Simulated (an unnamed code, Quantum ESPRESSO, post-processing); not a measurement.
Entries from a set of simulations; values are calculated unless marked as measured.

**Ballistic transmission: 1 layers of LiF(001) between Al(100) leads**

The cell holds 15 atoms: 13 Al, 1 F and 1 Li. Cell: a = 2.857 Å, b = 2.857 Å, c = 28.840 Å, α = 90.0°, β = 90.0°, γ = 90.0°. It derives from LiF. Regions: left lead, 6 atoms (6 Al); channel, 3 atoms (1 F, 1 Li and 1 Al); right lead, 6 atoms (6 Al). The structure is stacked along c, and the current runs across the ab planes.

* method: plane-wave DFT, PBEsol, GBRV ultrasoft pseudopotentials (and 3 further levels or steps)
* program: Quantum ESPRESSO 7.5, the unnamed code and post-processing
* settings of one run: cutoff 40 Ry, smearing, Marzari-Vanderbilt smearing, smearing width 0.01 Ry, SCF threshold 1.00e-7 Ry, gbrv-pbesol-1.5 potentials, 8×8×1 k-mesh, mpi ranks 2, pools 2, omp threads 1, 1 layers
* notes: This run has no spin polarisation although its electron count is odd. Points with over 2.5 times the mean carry 37 % of T, so the mean leans on few points, and the mesh was not tested. The geometry is as built, not relaxed, and the leads are short. A semilocal barrier gap is too small, so real barriers mostly pass less.
* conductance from T at the Fermi level, a cell (G₀ = 2e²/h): 0.158 G₀
* conductance per area: 150 S/μm²
* lead channels per spin: 1.70
* the same conductance by the unnamed code: 0.134 G₀

The junction conducts 0.158 G₀ a cell at the Fermi level (PBEsol, GBRV ultrasoft). At the Fermi level the junction passes 9.3 % of what the leads offer.

Wall times in the study that this comes from, which may hold more runs than are used here (PBEsol, LiAl13F, 15 atoms), on shared hosts:

| program | run | k-mesh | cutoff | hardware | runs | wall time |
| --- | --- | --- | --- | --- | --- | --- |
| unnamed code | SCF and transmission | 8×8×1 | 420 eV | 2 threads of Arm Neoverse N1 | 1 | 24 s |

Each time is that of one step. Some steps read the files of earlier runs, which need not all be listed here.

[Hosts, paths, dates, database ids (printed as entryN), source tags and the programs' standing remarks are cut or masked in the printed files.]

[Maps of the electrostatic potential energy from the unnamed code leave out the sawtooth potential of an applied field or a dipole correction, so their vacuum need not be flat; planar profiles and work functions include it.]
